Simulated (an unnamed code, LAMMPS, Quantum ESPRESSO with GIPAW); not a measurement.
# 29Si and 17O NMR of a model of titanosilicate glass, part 2 of 2

LAMMPS, the unnamed code and Quantum ESPRESSO with GIPAW; PBE.

So far. Step 3 (Electric field gradients): Electrostatic potential energy in the bc plane at fractional x = 0.060, with atoms of Si and Ba and O within 0.2 Å of it. With pseudopotentials it is smooth inside the atoms' cores, unlike the true potential.

### 6. NMR parameters atom by atom

To read the numbers as a spectroscopist would, each atom is sorted by its first and second neighbours.

Shifts follow from reference lines fitted to measured solids with this functional and these files. 29Si: δ = (307.6 − σ) / 1.246, zero at TMS, fitted to 11 measured sites in Al2Si2O5(OH)4, Al2SiO5, BaSiO3, Li2Si2O5, LiAlSi2O6, Mg3Si4O10(OH)2, Na2Si2O5, SiO2 and SrLi2SiO4 and others, with a scatter of 1.4 ppm (standard error over the points kept). Those crystals were relaxed in atoms and cell by the unnamed code on the PAW set used for this model (soft_1). The σ that goes into the line is σ_iso plus the shape term of a spherical sample, 7.3 ppm here. The silicon line rests on four-coordinate oxides alone.

The shieldings hold no macroscopic shape term. Neighbours count within bond cut-offs, each next neighbour once, also across a shared edge; Qn counts bridges to any network cation, and angles are those at anions between two network cations; modifiers count anions within a fixed reach (Li 2.6, Na and Ca 3.0, Sr 3.2, Ba 3.4, K 3.45 Å to O), and bonds to H stay out of an anion's mean; (×n) marks like atoms. Qn is a tetrahedron with n bridging anions; a number in brackets is a coordination number. C_Q is for 17O, 47Ti and 137Ba.

```csv
atom,surroundings,further,mean bond (Å),bridge angle (°),σ_iso (ppm),span (ppm),δ_iso (ppm),C_Q (MHz),η_Q
Ti1,Ti[5],next 4 Si (an anion bridges three) (a shared edge),1.958,120,-306,687,-,-39.1,0.74
Ti2,Ti[5],next 4 Si,1.959,137,-287,566,-,-84.0,0.60
Si3,Q3,"next 2 Si, 1 Ti (an anion bridges three) (a shared edge)",1.653,118,409.3,114.7,-87.5,-,-
Si4,Q4,"next 3 Si, 1 Ti",1.646,139,423.0,62.7,-98.5,-,-
Si5,Q3,next 3 Si,1.645,140,419.3,108.7,-95.5,-,-
Si6,Q4,"next 2 Si, 2 Ti",1.639,131,413.9,60.9,-91.2,-,-
Si7,Q3,next 3 Si,1.636,147,426.1,119.0,-100.9,-,-
Si8,Q4,next 4 Si,1.627,143,426.7,36.4,-101.4,-,-
Si9,Q2,"next 2 Si, 1 Ti (an anion bridges three)",1.656,128,411.8,130.6,-89.5,-,-
Si10,Q4,"next 3 Si, 1 Ti",1.643,141,424.7,59.9,-99.9,-,-
Si11,Q4,"next 2 Si, 2 Ti",1.639,145,427.2,37.5,-101.8,-,-
Si12,Q2,next 2 Si,1.641,139,408.0,107.5,-86.4,-,-
Ba13,Ba[5],-,2.743,-,5314,240,-,-36.4,0.70
Ba14,Ba[10],-,2.967,-,5141,176,-,48.2,0.61
Ba15,Ba[8],-,2.868,-,5178,364,-,94.2,0.35
Ba16,Ba[8],-,2.891,-,5180,646,-,-101.9,0.76
Ba17,Ba[8],-,2.913,-,5294,420,-,123.9,0.97
O18,non-bridging Si-O,near 2 Ba,1.592,-,93.0,-,-,-3.02,0.22
O19,bridging Si-O-Si,-,1.641,145,197.6,-,-,-5.78,0.26
O20,bridging Si-O-Ti,near 2 Ba,1.780,130,29.6,-,-,-3.63,0.54
O21,bridging Si-O-Si,near 1 Ba,1.641,142,193.1,-,-,-5.73,0.43
O22,non-bridging Si-O,near 2 Ba,1.589,-,94.8,-,-,-2.99,0.60
O23,bridging Si-O-Ti,near 2 Ba,1.825,132,51.3,-,-,-4.15,0.58
O24,bridging Si-O-Si,near 2 Ba,1.663,127,185.2,-,-,-4.73,0.13
O25,non-bridging Ti-O,near 2 Ba,1.735,-,-549.3,-,-,-1.13,0.97
O26,bridging Si-O-Ti,near 2 Ba,1.844,101,39.4,-,-,2.64,0.98
O27,bridging Si-O-Si,near 1 Ba,1.674,128,159.9,-,-,-5.14,0.58
O28,bridging Si-O-Ti,near 1 Ba,1.868,125,89.3,-,-,-3.57,0.64
O29,bridging Si-O-Si,near 1 Ba,1.640,151,193.2,-,-,-5.94,0.01
O30,bridging Si-O-Ti,near 1 Ba,1.832,132,46.5,-,-,4.26,0.99
O31,O on 3 (SiSiTi),-,1.893,-,153.2,-,-,-4.73,0.90
O32,bridging Si-O-Si,near 1 Ba,1.667,140,181.1,-,-,-6.08,0.23
O33,non-bridging Si-O,near 2 Ba,1.596,-,46.8,-,-,-2.75,0.26
O34,bridging Si-O-Si,near 1 Ba,1.662,135,179.9,-,-,-5.40,0.38
O35,bridging Si-O-Si,near 1 Ba,1.652,161,177.5,-,-,-6.10,0.16
O36,bridging Si-O-Si,-,1.626,170,193.5,-,-,-6.40,0.08
O37,bridging Si-O-Ti,near 1 Ba,1.769,130,-22.8,-,-,2.95,0.99
O38,bridging Si-O-Ti,near 1 Ba,1.751,159,-43.4,-,-,-4.17,0.55
O39,bridging Si-O-Si,near 1 Ba,1.675,128,186.4,-,-,-5.78,0.44
O40,non-bridging Si-O,near 2 Ba,1.592,-,92.4,-,-,-3.12,0.23
O41,non-bridging Ti-O,near 2 Ba,1.685,-,-563.7,-,-,-1.09,0.55
O42,non-bridging Si-O,near 3 Ba,1.617,-,61.5,-,-,-2.47,0.19
O43,non-bridging Si-O,near 2 Ba,1.599,-,65.3,-,-,-2.79,0.04
O44,non-bridging Si-O,near 3 Ba,1.604,-,98.1,-,-,-2.95,0.23
O45,bridging Si-O-Si,-,1.634,134,202.7,-,-,-5.72,0.39
O46,bridging Si-O-Si,-,1.657,135,185.0,-,-,-5.41,0.32
```

Gathered by surroundings (P_Q = |C_Q| (1 + η²/3)^½):

```csv
nucleus,surroundings,atoms,scale,mean (ppm),range (ppm),mean P_Q (MHz)
29Si,Q2,2,δ_iso,-88.0,-89.5 to -86.4,-
29Si,Q3,3,δ_iso,-94.6,-100.9 to -87.5,-
29Si,Q4,5,δ_iso,-98.5,-101.8 to -91.2,-
17O,non-bridging Ti-O,2,σ_iso,-556.5,-563.7 to -549.3,1.22
17O,bridging Si-O-Ti,7,σ_iso,27.1,-43.4 to 89.3,3.96
17O,non-bridging Si-O,7,σ_iso,78.8,46.8 to 98.1,2.91
17O,O on 3 (SiSiTi),1,σ_iso,153.2,-,5.33
17O,bridging Si-O-Si,12,σ_iso,186.3,159.9 to 202.7,5.78
47Ti,Ti[5],2,σ_iso,-296,-306 to -287,65.74
137Ba,Ba[10],1,σ_iso,5141,-,51.10
137Ba,Ba[8],3,σ_iso,5217,5178 to 5294,116.51
137Ba,Ba[5],1,σ_iso,5314,-,39.26
```

Simulated spectrum: 29Si MAS at 25 kHz, 16.4 T (138.8 MHz), lines broadened by 4 ppm; rigid lattice, with dipolar and J couplings left out.

(δ (ppm), intensity): (-69.8, 0.00), (-71.2, 0.00), (-72.6, 0.00), (-74.0, 0.00), (-75.4, 0.01), (-76.8, 0.01), (-78.2, 0.01), (-79.6, 0.01), (-81.0, 0.02), (-82.4, 0.04), (-83.8, 0.12), (-85.1, 0.30), (-86.5, 0.53), (-87.9, 0.61), (-88.0, 0.61), (-89.3, 0.59), (-90.7, 0.51), (-92.1, 0.37), (-93.5, 0.28), (-94.9, 0.33), (-96.3, 0.41), (-97.7, 0.55), (-99.1, 0.80), (-100.5, 0.99), (-100.7, 1.00), (-101.9, 0.87), (-103.3, 0.47), (-104.6, 0.17), (-106.0, 0.06), (-107.4, 0.03), (-108.8, 0.02), (-110.2, 0.01), (-111.6, 0.01), (-113.0, 0.01), (-114.4, 0.01), (-115.8, 0.00), (-117.2, 0.00), (-118.5, 0.00)

Well-separated maxima, weaker and overlapping ones left out (ppm: height): -88.0: 0.61, -100.7: 1.00.

### 7. Summary of results

```
non-bridging anions per network cation : 0.75
29Si in Q2                             : 2 atoms, mean δ_iso -88.0 ppm
29Si in Q3                             : 3 atoms, mean δ_iso -94.6 ppm
29Si in Q4                             : 5 atoms, mean δ_iso -98.5 ppm
17O, non-bridging Ti-O                 : 2 atoms, mean σ_iso -556.5 ppm, mean P_Q 1.22 MHz
17O, bridging Si-O-Ti                  : 7 atoms, mean σ_iso 27.1 ppm, mean P_Q 3.96 MHz
17O, non-bridging Si-O                 : 7 atoms, mean σ_iso 78.8 ppm, mean P_Q 2.91 MHz
17O, O on 3 (SiSiTi)                   : 1 atom, mean σ_iso 153.2 ppm, mean P_Q 5.33 MHz
17O, bridging Si-O-Si                  : 12 atoms, mean σ_iso 186.3 ppm, mean P_Q 5.78 MHz
47Ti, Ti with 5 neighbours             : 2 atoms, mean σ_iso -296 ppm, mean P_Q 65.74 MHz
137Ba, Ba with 10 neighbours           : 1 atom, mean σ_iso 5141 ppm, mean P_Q 51.10 MHz
137Ba, Ba with 8 neighbours            : 3 atoms, mean σ_iso 5217 ppm, mean P_Q 116.51 MHz
137Ba, Ba with 5 neighbours            : 1 atom, mean σ_iso 5314 ppm, mean P_Q 39.26 MHz
```

The 46 atoms fall into 12 classes of surroundings; 29Si covers δ_iso -101.8 to -86.4 ppm over Q2, Q3 and Q4. The mean 29Si shift falls with the number of bridging anions, by 4 to 7 ppm per bridge from Q2 to Q4, the order on which Qn assignments rest, though the sites also differ in their next neighbours, which move the shift too. Non-bridging oxygens have smaller couplings than bridging ones (mean P_Q 2.5 against 5.1 MHz), as their bonds to the modifiers are more ionic. Over the 5 sites of class Q4, δ_iso falls with the mean bridging angle, by 0.80 ppm for each degree (correlation -0.99; few points, so a rough guide). Over the 12 sites of class bridging Si-O-Si, σ_iso falls with the mean bond length, by 5.3 ppm for each 0.01 Å (correlation -0.76). The cell grew by 5.9 % in volume. The shares of structural units belong to this one small cell, cooled at 50 K/ps, and are not those of a real glass; strain and the lack of motion tend to raise C_Q of tetrahedral and modifier sites. In tests on four oxide crystals this set-up gave field gradients 4 to 9 % above those of a second PAW code at oxygen, and 6 % below at Al in corundum. Spin-orbit coupling is missing, which matters for the heavy atoms and their light neighbours. Semilocal functionals place the empty d states of Ba and Ti too low, which deshields neighbouring O and F too much. The response used a single k-point, (¼, ¼, ¼). In tests on three oxide cells of about 25 atoms that left errors of 1 to 3.5 ppm on Si and Al, under 1 ppm on B, Li and H and 5 to 12 ppm on O (r.m.s., against a shifted 2×2×2 mesh); other nuclei were not tested. Spans missed by up to 10 ppm on Si and Al and by tens of ppm on O, so none are given for anions.

Measured cost of this study's runs, whether or not they are used above (Ba5Ti2Si10O29, 46 atoms), on shared hosts:

| program | run | level | k-mesh | cutoff | hardware | wall time |
| --- | --- | --- | --- | --- | --- | --- |
| unnamed code | cell relaxation | PBE | 2×2×2 | 420 eV | 4 threads of Arm Neoverse V2 | 11 min |
| unnamed code | SCF and fields at the nuclei | PBE | 2×2×2 | 420 eV | 4 threads of Arm Neoverse V2 | 40 s |

Each time is that of one step. Some steps read the files of earlier runs, which need not all be listed here.

[Logs are printed without paths, hosts, clocks, repeated set-up lines and the standing remarks that a program may print on its own settings, such as how far it seeks lower states.]

[Hosts, paths, dates, database ids (printed as entryN), source tags and the programs' standing remarks are cut or masked in the printed files.]

[Where a shifted k mesh is named, it is that of the shielding runs; field gradients and relaxations by the unnamed code can have run on the unshifted mesh.]

[This study's Quantum ESPRESSO runs used a patched development version (8.0dev).]
